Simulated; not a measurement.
**TiCdSe3 (model cell, started as cubic perovskite with Ti in the octahedra): phonon inputs changed**

Which inputs matter for the phonons of TiCdSe3 (model cell, started as cubic perovskite with Ti in the octahedra), and which break the run?

Program: an electronic-structure code. Level of theory: DFT PBE, scalar-relativistic, plane waves, PAW. Results are calculated unless marked as measured.

The structure was built from a prototype and need not be the compound's stable phase.

## 1. Set-up

Symmetry: Pm-3m, No. 221, cubic system. Conventional cell: a = 4.977 Å, b = 4.977 Å, c = 4.977 Å, α = 90.00°, β = 90.00°, γ = 90.00°. Nearest to Cd lie 12 Se at 3.52 Å. Nearest to Ti lie 6 Se at 2.49 Å. Nearest to Se lie 2 Ti at 2.49 Å. Farther neighbours and most contacts between anions are not listed.

Coordinates:

```cif
data_structure
_symmetry_space_group_name_H-M 'Pm-3m'
_symmetry_Int_Tables_number 221
_cell_length_a 4.9774
_cell_length_b 4.9774
_cell_length_c 4.9774
_cell_angle_alpha 90.000
_cell_angle_beta 90.000
_cell_angle_gamma 90.000
_cell_volume 123.31
loop_
_atom_site_label
_atom_site_type_symbol
_atom_site_symmetry_multiplicity
_atom_site_Wyckoff_symbol
_atom_site_fract_x
_atom_site_fract_y
_atom_site_fract_z
_atom_site_occupancy
Cd1 Cd 1 a 0.00000 0.00000 0.00000 1
Ti1 Ti 1 b 0.50000 0.50000 0.50000 1
Se1 Se 3 c 0.50000 0.50000 0.00000 1
```

## 2. Zone-centre response

The cell comes from relaxations at this level that are not shown. The zone centre comes first: it holds the modes that light can see, as far as symmetry allows. No field response is asked, since the mesh shows no gap.

File input.yaml:

```yaml
crystal:
  lattice:
    - [4.9773704866, 0.0, 0.0]
    - [0.0, 4.9773704866, 0.0]
    - [0.0, 0.0, 4.9773704866]
  atoms:
    - { symbol: Cd, position: [0.0, 0.0, 0.0] }
    - { symbol: Ti, position: [0.5, 0.5, 0.5] }
    - { symbol: Se, position: [0.5, 0.5, 0.0] }
    - { symbol: Se, position: [0.5, 0.0, 0.5] }
    - { symbol: Se, position: [0.0, 0.5, 0.5] }
kpoints:
  mp_grid: { grid: [8, 8, 8] }
hamiltonian:
  xc: pbe
scf:
  occupations: { method: methfessel_paxton, width: 0.2 }
output:
  eigenvalues: true
phonons:
  method: dfpt
```

Launch:

```sh
$ dft run input.yaml --threads 8 --pin off --max-ram 14336MiB --backend cpu --events-out ev --progress --plain --runs-dir out
```

Numbers of over 12 decimals in the logs are rounded to 6 here.

The log of the run:

```text
zone centre: on kpoints.mp_grid the ground state, and the responses unless they are solved on pairs of k-points, stand on 125 of the mesh's 512 k-points, reduced under 8 symmetry operations, with k and −k counted as one. Each operation leaves every solved displacement unchanged or reverses it
Engine: dft, aarch64-unknown-linux-gnu
Pseudopotentials: kind: paw
Pseudopotential: Cd, paw, valence charge 20, recommended cutoff 420 eV (normal), Cd.paw
Pseudopotential: Ti, paw, valence charge 12, recommended cutoff 420 eV (normal), Ti.paw
Pseudopotential: Se, paw, valence charge 16, recommended cutoff 420 eV (normal), Se.paw
Functional definition: PBE
  parameter kappa = 0.804
  parameter beta = 0.066725
  exchange = pbe_x(kappa = kappa, mu = beta*pi^2/3)
  correlation = pbe_c(beta = beta)
Crystal: 5 atoms, lattice volume = 123.310 Å³
Basis set: ecut = 420 eV, 2469 PW (Γ), exchange–correlation on 72×72×72 points (8 copies of the dense FFT grid, shifted against one another)
Bands: 48, of which v1, the nominal top of the filled ones, is band 40 counted from 1 (39 counted from 0)
Symmetry: 48 space group operations
k-points: 125 of 512 (irreducible under 8 space group operations)
Non-local potential: Cd, projectors of the file, l = 0: 3, l = 1: 2, l = 2: 2, l = 3: 1
Non-local potential: Ti, projectors of the file, l = 0: 3, l = 1: 2, l = 2: 3, l = 3: 1
Non-local potential: Se, projectors of the file, l = 0: 2, l = 1: 2, l = 2: 3, l = 3: 1
PAW form: soft (Blöchl's): semilocal exchange-correlation on the pseudo side does not see the compensation charge
PAW one-centre angular grid: Cd, 590 points (default); XC on 64 Gauss nodes
PAW one-centre angular grid: Ti, 590 points (default); XC on 64 Gauss nodes
PAW one-centre angular grid: Se, 590 points (default); XC on 64 Gauss nodes
Initial density: superposition of atomic densities (neutral atoms: chi_scale 0, normalization atom), corrected by the library's trained network
Initial wavefunctions: pseudopotential atomic-orbital guess
Functional: x = pbe(κ = 0.804, μ = 0.219515), c = pbe(β = 0.066725)
SCF iter   1: F=—  HF=-27163.225868 eV  |F-HF|=—  |Δ(HF+E_count)|=         —  Δρ=1.46e-3  dr2=1.49e-3  ethr=1.77e-3  ⟨swp⟩=5.8  Hψ=20142  notcnv=0
preconditioner: auto → LDOS  [metal: Δε(μ)=0.052 eV  Ē_g=8.365 eV  σ=0.200 eV  W_gap=0.22  n_scr=32 (ndim 8)  ℏωp=19.5 eV  f_vac=0.024  D(μ)=3.05/eV (n_scr^D=18)  β→1.0]
SCF iter   2: F=—  HF=-27163.228356 eV  |F-HF|=—  |Δ(HF+E_count)|=   2.49e-3  S|Δr|=    0.00e0  Δρ=8.20e-4  dr2=5.79e-4  ethr=1.86e-6  ⟨swp⟩=2.2  Hψ=12081  notcnv=0
SCF iter   3: F=—  HF=-27163.228218 eV  |F-HF|=—  |Δ(HF+E_count)|=   1.37e-4  S|Δr|=    0.00e0  Δρ=3.11e-4  dr2=1.12e-4  ethr=7.24e-7  ⟨swp⟩=2.0  Hψ=10669  notcnv=0
SCF iter   4: F=—  HF=-27163.228194 eV  |F-HF|=—  |Δ(HF+E_count)|=   2.40e-5  S|Δr|=    0.00e0  Δρ=5.20e-5  dr2=3.65e-6  ethr=1.40e-7  ⟨swp⟩=2.0  Hψ=10068  notcnv=0
SCF iter   5: F=—  HF=-27163.228188 eV  |F-HF|=—  |Δ(HF+E_count)|=   6.43e-6  S|Δr|=    0.00e0  Δρ=1.83e-5  dr2=6.00e-7  ethr=4.56e-9  ⟨swp⟩=2.0  Hψ=7553  notcnv=0
SCF iter   6: F=—  HF=-27163.228188 eV  |F-HF|=—  |Δ(HF+E_count)|=   2.50e-7  S|Δr|=    0.00e0  Δρ=1.55e-5  dr2=4.72e-7  ethr=7.50e-10  ⟨swp⟩=2.3  Hψ=8469  notcnv=0
SCF iter   7: F=—  HF=-27163.228188 eV  |F-HF|=—  |Δ(HF+E_count)|=   4.83e-8  S|Δr|=    0.00e0  Δρ=3.53e-6  dr2=3.29e-8  ethr=5.90e-10  ⟨swp⟩=1.7  Hψ=6261  notcnv=0
SCF iter   8: F=—  HF=-27163.228188 eV  |F-HF|=—  |Δ(HF+E_count)|=  2.91e-10  S|Δr|=    0.00e0  Δρ=6.01e-7  dr2=6.76e-10  ethr=4.11e-11  ⟨swp⟩=2.3  Hψ=7823  notcnv=0
SCF iter   9: F=—  HF=-27163.228188 eV  |F-HF|=—  |Δ(HF+E_count)|=  1.46e-10  S|Δr|=    0.00e0  Δρ=2.62e-7  dr2=1.71e-10  ethr=1.00e-12  ⟨swp⟩=2.0  Hψ=10118  notcnv=0
SCF iter  10: F=—  HF=-27163.228188 eV  |F-HF|=—  |Δ(HF+E_count)|=  5.09e-11  S|Δr|=    0.00e0  Δρ=7.72e-8  dr2=1.02e-11  ethr=1.00e-12  ⟨swp⟩=2.3  Hψ=8946  notcnv=0
SCF iter  11: F=-27163.228188 eV  HF=-27163.228188 eV  |F-HF|=7.28e-12  |Δ(HF+E_count)|=  7.28e-12  S|Δr|=    0.00e0  Δρ=2.51e-8  dr2=8.70e-13  ethr=1.00e-12  ⟨swp⟩=8.1  Hψ=26028  notcnv=0
SCF 1 converged in 11 iterations: F = -27163.228188 eV  dr2 = 8.70e-13
  greatest PAW one-centre occupation: 1.000 electrons in one spin orbital (limit 2), on the Cd atom at site 0 (counted from 0), in its partial waves of l = 0
DFPT response loops at Γ: preconditioner auto → Kerker (q_TF=auto, 2.538 Å⁻¹) (partly filled bands, converged f_vac=0.024); β = 1.00, the filter's whole step (`scf.mixing.beta` (0.50) is not read by the response loops under this deck's `scf.mixing.preconditioner`; to damp them name `kerker` or `kerker_dos`, under which they read `scf.mixing.beta`, and type it under 1.00, their step now; both keys bind the ground state too); Broyden in place of MSR1
SCF converged after 11 iterations
Stability not checked: this state was not tested for a lower state beside it, because cold or Methfessel-Paxton smearing, or corrected tetrahedra, fill the levels in a way that the test cannot read (fill_not_monotonic; see scf.lower_state_search)
Free energy (F): -27163.228188 eV
Harris-Foulkes:  -27163.228188 eV  (|F-HF|=7.28e-12)
Internal energy: -27163.230923 eV  (E = F + TS)
E sigma→0 (E₀):  -27163.228872 eV
Entropy (-TS):   0.002735 eV (0.547 meV/atom)
Fermi energy:    8.660689 eV
--- Per-component energies (eV) ---
  E_band       = -1828.943320
  E_kinetic    = 1131.475108
  E_local      = -11645.660773  (includes V_loc(G=0)·N_el)
  E_nonlocal   = -1746.856804
  E_hartree    = 5561.484851
  E_xc         = -585.205453
  E_vxc        = -635.831643  (∫ρ·V_xc dr)
  E_paw        = -10865.005482  (= ΣΔE_a)
  E_vpaw       = -55.037314  (= ΣTr[D̂ρ^β])
  E_aug_tail   = -0.001571  (compensation charges beyond the density's cutoff)
  E_ewald      = -9013.460799
  E_smearing   = 0.002735  (= −TS)
  E_closure    = 0.000000  (closes the sum)
  Σ components = -27163.228188   (vs F -27163.228188, Δ=0.00e0)
--- Band table (eV; the first three rows and the last of 125) ---
  k-point 0: bands = [... 36 lower, 7.6985, 7.6985, 8.3828, 8.3828, 8.3828, 8.7131, 8.7131, 8.7131, ... 4 higher]
  k-point 1: bands = [... 36 lower, 7.4199, 7.6302, 8.2146, 8.2146, 8.2505, 8.7163, 9.1810, 9.1810, ... 4 higher]
  k-point 2: bands = [... 36 lower, 6.8606, 7.4769, 8.2160, 8.2160, 8.7233, 8.7241, 9.7617, 9.7617, ... 4 higher]
  k-point 124: bands = [... 36 lower, 5.3079, 7.0575, 9.1754, 9.1754, 9.1754, 10.2322, 10.2322, 10.2322, ... 4 higher]
--- Phonons (Γ-DFPT): 4 representative perturbations + reference, on 125 of 512 k-points (Σ response iterations 12) ---
  k mesh reduced under 8 symmetry operations, with k and −k counted as one. Each operation leaves every solved displacement unchanged or reverses it
  ASR residual: 1.117e-4 → 0.000e0 eV/Å²; symmetrization residual: 9.052e-6 eV/Å²
  ASR residual per site (eV/Å²): 1.12e-4 3.30e-5 2.40e-5 2.40e-5 2.40e-5
  Γ frequencies (cm⁻¹): -125.83 -125.83 -125.83 -76.69 -76.69 -76.69 -44.49 -44.49 -44.49 0.00 0.00 0.00 201.11 201.11 201.11
  non-analytic LO–TO correction: not included (Born effective charges unavailable; polar crystals: no LO–TO splitting at Γ)
```

The job ended after 45 s (8 threads of Arm Neoverse V2, shared host; peak memory 2.5 GiB).

Numbers from this step:

| Quantity | Value |
| --- | --- |
| volume per atom | 24.66 Å³ |
| gap on the k-mesh | 0 eV |
| sum-rule residual before enforcement | 1.12e-4 eV/Å² |
| point group | m-3m |
| highest optical mode at the zone centre (no LO-TO term) | 201.1 cm⁻¹ |
| lowest optical zone-centre mode | -125.8 cm⁻¹ |

Patterns of degenerate modes are one choice out of their space. Modes at Γ, with each element's share of the kinetic energy (negative means imaginary):

| mode | frequency (cm⁻¹) | symmetry | Cd % | Ti % | Se % |
| --- | --- | --- | --- | --- | --- |
| 1 | -125.8 | T1u | 2 | 62 | 36 |
| 2 | -125.8 | T1u | 2 | 62 | 36 |
| 3 | -125.8 | T1u | 2 | 62 | 36 |
| 4 | -76.7 | T2u | 0 | 0 | 100 |
| 5 | -76.7 | T2u | 0 | 0 | 100 |
| 6 | -76.7 | T2u | 0 | 0 | 100 |
| 7 | -44.5 | T1u | 69 | 13 | 18 |
| 8 | -44.5 | T1u | 69 | 13 | 18 |
| 9 | -44.5 | T1u | 69 | 13 | 18 |
| 10 | 0.0 | acoustic | 28 | 12 | 60 |
| 11 | 0.0 | acoustic | 28 | 12 | 60 |
| 12 | 0.0 | acoustic | 28 | 12 | 60 |
| 13 | 201.1 | T1u | 0 | 14 | 86 |
| 14 | 201.1 | T1u | 0 | 14 | 86 |
| 15 | 201.1 | T1u | 0 | 14 | 86 |

Displacements in mode 2 (-125.8 cm⁻¹), the largest set to 1:
```
Cd1  0.00  0.02  0.13
Ti2  0.00  0.13  1.00
Se3  0.00 -0.05  0.05
Se4  0.00  0.01 -0.42
Se5  0.00 -0.05 -0.42
```

Displacements in mode 14 (201.1 cm⁻¹), the largest set to 1:
```
Cd1  0.00  0.01  0.02
Ti2  0.00 -0.18 -0.57
Se3  0.00 -0.11  1.00
Se4  0.00  0.32 -0.34
Se5  0.00 -0.11 -0.34
```

Before it was imposed, the acoustic sum rule was missed by 1.1e-4 eV/Å². Small misses are needed for a sound result but don't prove that mesh and cutoff are converged. The lowest optical mode is imaginary, 125.8i cm⁻¹, so the energy falls along it.

## 3. The dispersion

Stability and thermal properties need the whole zone. Linear response on a 2×2×2 q mesh gives force constants as far as a supercell of that size would.

Edit input.yaml of step 2 so:

```diff
@@ -21 +21,8 @@
   method: dfpt
+  qmesh: [2, 2, 2]
+  temperatures: { t_max: 1000, t_step: 50 }
+  qpath:
+    path:
+      - [[0.0, 0.0, 0.0], [0.0, 0.5, 0.0], [0.5, 0.5, 0.0], [0.0, 0.0, 0.0], [0.5, 0.5, 0.5], [0.0, 0.5, 0.0]]
+      - [[0.5, 0.5, 0.5], [0.5, 0.5, 0.0]]
+    npoints: 10
```

The log of the run:

```text
[...]
Crystal: 5 atoms, lattice volume = 123.310 Å³
Basis set: ecut = 420 eV, 2469 PW (Γ), exchange–correlation on 72×72×72 points (8 copies of the dense FFT grid, shifted against one another)
Bands: 48, of which v1, the nominal top of the filled ones, is band 40 counted from 1 (39 counted from 0)
Symmetry: 48 space group operations
k-points: 35 of 512
[...]
SCF iter   1: F=—  HF=-27163.225981 eV  |F-HF|=—  |Δ(HF+E_count)|=         —  Δρ=1.46e-3  dr2=1.48e-3  ethr=1.77e-3  ⟨swp⟩=5.9  Hψ=5628  notcnv=0
[...]
SCF iter  10: F=-27163.228188 eV  HF=-27163.228188 eV  |F-HF|=0.00e0  |Δ(HF+E_count)|=  1.24e-10  S|Δr|=    0.00e0  Δρ=7.75e-8  dr2=8.05e-12  ethr=1.00e-12  ⟨swp⟩=7.3  Hψ=8774  notcnv=0
SCF 1 converged in 10 iterations: F = -27163.228188 eV  dr2 = 8.05e-12
[...]
iter 1 solved again at ethr=3.09e-7 eV; its pass at ethr=3.10e-3 eV (dr2=2.48e-4 eV) is discarded
SCF iter   1: F=—  HF=-27163.228199 eV  |F-HF|=—  |Δ(HF+E_count)|=         —  Δρ=7.34e-7  dr2=6.22e-10  ethr=3.09e-7  ⟨swp⟩=3.0  Hψ=9100  notcnv=0
eigensolver tolerance schedule: the retry pair's looser diagonalisation over-reported the residual by 398179.94 of it (diagonalisation noise at an unbounded share of the residual, at the tolerance the schedule requests for it); recorded, not acted on — ethr = c·dr2/N_el stays at c = 1.0e-1
[...]
SCF iter   2: F=—  HF=-27163.228188 eV  |F-HF|=—  |Δ(HF+E_count)|=   1.05e-5  S|Δr|=    0.00e0  Δρ=1.06e-6  dr2=1.38e-9  ethr=1.00e-12  ⟨swp⟩=3.6  Hψ=4563  notcnv=0
[...]
SCF iter   6: F=-27163.228188 eV  HF=-27163.228188 eV  |F-HF|=1.46e-11  |Δ(HF+E_count)|=  7.28e-12  S|Δr|=    0.00e0  Δρ=7.93e-8  dr2=8.56e-12  ethr=1.00e-12  ⟨swp⟩=1.6  Hψ=3526  notcnv=0
SCF 2 converged in 6 iterations: F = -27163.228188 eV  dr2 = 8.56e-12
phonons: the bands overlap, so this run is a metal and interpolates without the dipole-dipole term. If the crystal is really an insulator or semiconductor, its LO-TO splitting is missing
NSCF: frozen V_eff on 35 k-points
[...]
DFPT response loops at q = (0, 0, 0) (fractional): preconditioner auto → Kerker (q_TF=auto, 2.538 Å⁻¹) (partly filled bands, converged f_vac=0.024); β = 1.00, the filter's whole step (`scf.mixing.beta` (0.50) is not read by the response loops under this deck's `scf.mixing.preconditioner`; to damp them name `kerker` or `kerker_dos`, under which they read `scf.mixing.beta`, and type it under 1.00, their step now; both keys bind the ground state too); Broyden in place of MSR1
[...]
SCF converged after 10 iterations
[...]
Free energy (F): -27163.228188 eV
[...]
Internal energy: -27163.230923 eV  (E = F + TS)
E sigma→0 (E₀):  -27163.228872 eV
Entropy (-TS):   0.002735 eV (0.547 meV/atom)
Fermi energy:    8.660689 eV
[...]
--- Band table (eV; the first three rows and the last of 35) ---
  k-point 0: bands = [... 36 lower, 7.6985, 7.6985, 8.3828, 8.3828, 8.3828, 8.7131, 8.7131, 8.7131, ... 4 higher]
  k-point 1: bands = [... 36 lower, 7.4199, 7.6302, 8.2146, 8.2146, 8.2505, 8.7163, 9.1810, 9.1810, ... 4 higher]
  k-point 2: bands = [... 36 lower, 6.8606, 7.4769, 8.2160, 8.2160, 8.7233, 8.7241, 9.7617, 9.7617, ... 4 higher]
  k-point 34: bands = [... 36 lower, 5.3079, 7.0575, 9.1754, 9.1754, 9.1754, 10.2322, 10.2322, 10.2322, ... 4 higher]
--- Phonons (Γ-DFPT): 4 representative perturbations + reference (Σ response iterations 12) ---
  ASR residual: 8.631e-5 → 0.000e0 eV/Å²; symmetrization residual: 8.470e-6 eV/Å²
  ASR residual per site (eV/Å²): 8.63e-5 6.36e-5 5.39e-5 5.39e-5 5.39e-5
[...]
--- Phonons (arbitrary-q DFPT): 4 irreducible q on the 2×2×2 mesh ---
  q = [0.0000, 0.0000, 0.0000] (star 1, of the zone-centre solve; hermiticity 2.09e-6, symmetrization 6.23e-12): -125.83 -125.83 -125.83 -76.69 -76.69 -76.69 -44.49 -44.49 -44.49 -0.00 -0.00 -0.00 201.11 201.11 201.11
  q = [0.0000, 0.0000, -0.5000] (star 3, 9 solved perturbations in 975 linear systems a pass and spin channel, the states on 125 of 512 k-point pairs; hermiticity 1.73e-6, symmetrization 2.32e-12): -99.71 -99.71 -75.24 -39.49 -39.49 -33.96 -33.96 -24.82 37.06 51.31 51.31 209.63 209.63 209.88 214.01
[...]
sum rule: each row above includes the acoustic sum rule's correction from the zone centre's row sums; it moved no ω² by more than (0.60 cm⁻¹)²
  mesh force constants: q→R imaginary residual 4.20e-18; ASR residual 8.631e-5 → 0.000e0 eV/Å²; symmetrization residual 3.997e-15 eV/Å²
  interpolated dispersion: 62 rows × 15 modes
  density of states and harmonic sums: on the 14×14×14 q-mesh, interpolated from the force constants of a 2×2×2 supercell (no non-analytic term)
  largest difference from the sums on the solved wave vectors: F 4.59e-2 eV, S 7.37e-5 and C_V 1.67e-5 eV/K
  zero-point energy: 0.070251 eV/cell   skipped modes (ω ≤ 0): 846, of them read as no rigid motion or as one in doubt: 843 (6.951e0 modes/cell left out, lowest -125.83 cm⁻¹)   left out of the sums: 4.63e-1 of the cell's modes: C_V's classical limit lies that fraction below 3 k_B per atom; for a crystal, a wire or a layer, F and S can be off by more, and a phonons.interpolated_qmesh denser along its periods is the remedy for the sampling
```

Wall time 3.5 min (8 threads); peak memory 2.2 GiB.

Numbers from this step:

- sum-rule residual before enforcement: 8.63e-5 eV/Å²
- lowest frequency on the path: -125.8 cm⁻¹
- highest frequency on the path or at a solved wavevector: 250.6 cm⁻¹
- lowest mode on the q mesh (acoustic modes at Γ apart): -125.8 cm⁻¹

Frequencies (cm⁻¹) solved at each irreducible wavevector; negative means imaginary. Frequencies by wavevector, by row:

| q in reciprocal lattice units | star | mode 1 | mode 2 | mode 3 | mode 4 | mode 13 | mode 14 | mode 15 |
| --- | --- | --- | --- | --- | --- | --- | --- | --- |
| 0 0 0 | 1 | -125.8 | -125.8 | -125.8 | -76.7 | 201.1 | 201.1 | 201.1 |
| 0 0 -0.5 | 3 | -99.7 | -99.7 | -75.2 | -39.5 | 209.6 | 209.9 | 214 |
| 0 -0.5 -0.5 | 3 | -105.6 | -55.9 | -55.9 | -51.8 | 195.4 | 221.1 | 234.3 |
| -0.5 -0.5 -0.5 | 1 | -107.1 | -107.1 | -107.1 | -38 | 186.1 | 186.1 | 250.6 |

Symmetry leaves 4 wavevectors to solve. The lowest mode among them, the acoustic zeros apart, lies at Γ and is imaginary, 125.8i cm⁻¹, so the energy falls along it.

## 4. Test: Anderson mixing at beta 1.5

The change under test: Anderson mixing at beta 1.5. Strong mixing can keep the SCF from settling. Against the base run the input also has no q mesh and a cap on SCF iterations.

input.yaml, the sections that differ from step 3:

```yaml
scf:
  occupations: { method: methfessel_paxton, width: 0.2 }
  max_iter: 80
  mixing: { algorithm: anderson, beta: 1.5, ndim: 1, preconditioner: none }
phonons:
  method: dfpt
# crystal, kpoints, hamiltonian, output: as in step 3
```

The log of the run:

```text
Error: invalid value for `scf.mixing.beta`: must be finite and in (0, 1]; got 1.5
```

Wall time 0.02 s (8 threads); peak memory 0.031 GiB.

The program refused the input before any cycle.

The program's message: “Error: invalid value for `scf.mixing.beta`: must be finite and in (0, 1]; got 1.5”

The fault put into the input: mixing far too strong.

(Part 1 of 2 ends here.)

[Logs are printed without paths, hosts, clocks, repeated set-up lines and the standing remarks that a program may print on its own settings, such as how far it seeks lower states.]

[Hosts, paths, dates, database ids (printed as entryN), source tags and the programs' standing remarks are cut or masked in the printed files.]
